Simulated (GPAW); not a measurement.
Computed results, one entry a study. Some values are withheld and marked by numbers in brackets.

Screening of a field by H-SiC-H chair monolayer. The cell holds 4 atoms: 2 H, 1 C and 1 Si. Its edges and angles: a = 3.129 Å, b = 3.129 Å, c = 19.182 Å, α = 90.0°, β = 90.0°, γ = 120.0°. Vacuum lies along c. The calculation used GPAW, PAW setups; slab in vacuum (and 2 further levels or steps) in GPAW 26.7.0, with mode pw, cutoff 500 eV, PBE, k mesh (12, 12), fermi-dirac smearing, smearing width 0.05 eV, nbands 200, dipole on, probe 5.8 Å, vac 8 Å in one of its runs. The work function, upper and lower face (Fermi level placed in the gap by the smearing) is 5.252 and 3.506 eV and the ionisation energy from the upper face (highest filled level on the mesh) is 6.26 eV. The electron affinity from the upper face (lowest empty Kohn-Sham level on the mesh) is 2.47 eV, the dipole along the normal is -0.0818 e Å and the induced dipole per field is [1]. The out-of-plane polarisability per area, α/(ε0 A) is 3.41 Å. It took 10 runs, 12 min in all on 1 thread of Arm Neoverse V1, shared host (the runs of this entry). The levels nearest the Fermi level on the mesh lie 3.79 eV apart, so the slab is gapped there: the smearing puts the Fermi level inside the gap, and from either face the ionisation energy is the work function plus 1.0 eV. Both are Kohn-Sham levels on the mesh, and semilocal gaps are too small, so the affinity tends to come out too large and the ionisation energy too small. The relaxation of atoms and cell ran in a fully periodic cell without the dipole layer, so the atoms of this polar layer felt a small spurious field. The layer's cell and atoms come from the relaxation; spin-orbit coupling and temperature are left out.

**Question.** What are the withheld values?

[1] induced dipole per field (H-SiC-H chair monolayer): 0.160 e Å per V/Å. The field induces 0.160 e Å per V/Å, a polarisable thickness α/(ε0 A) of 3.41 Å beside 3.18 Å between the outermost nuclei. A perfect conductor would give the distance between its two image planes; a dielectric of thickness t gives t(1 - 1/ε).

[Hosts, paths, dates, database ids (printed as entryN), source tags and the programs' standing remarks are cut or masked in the printed files.]
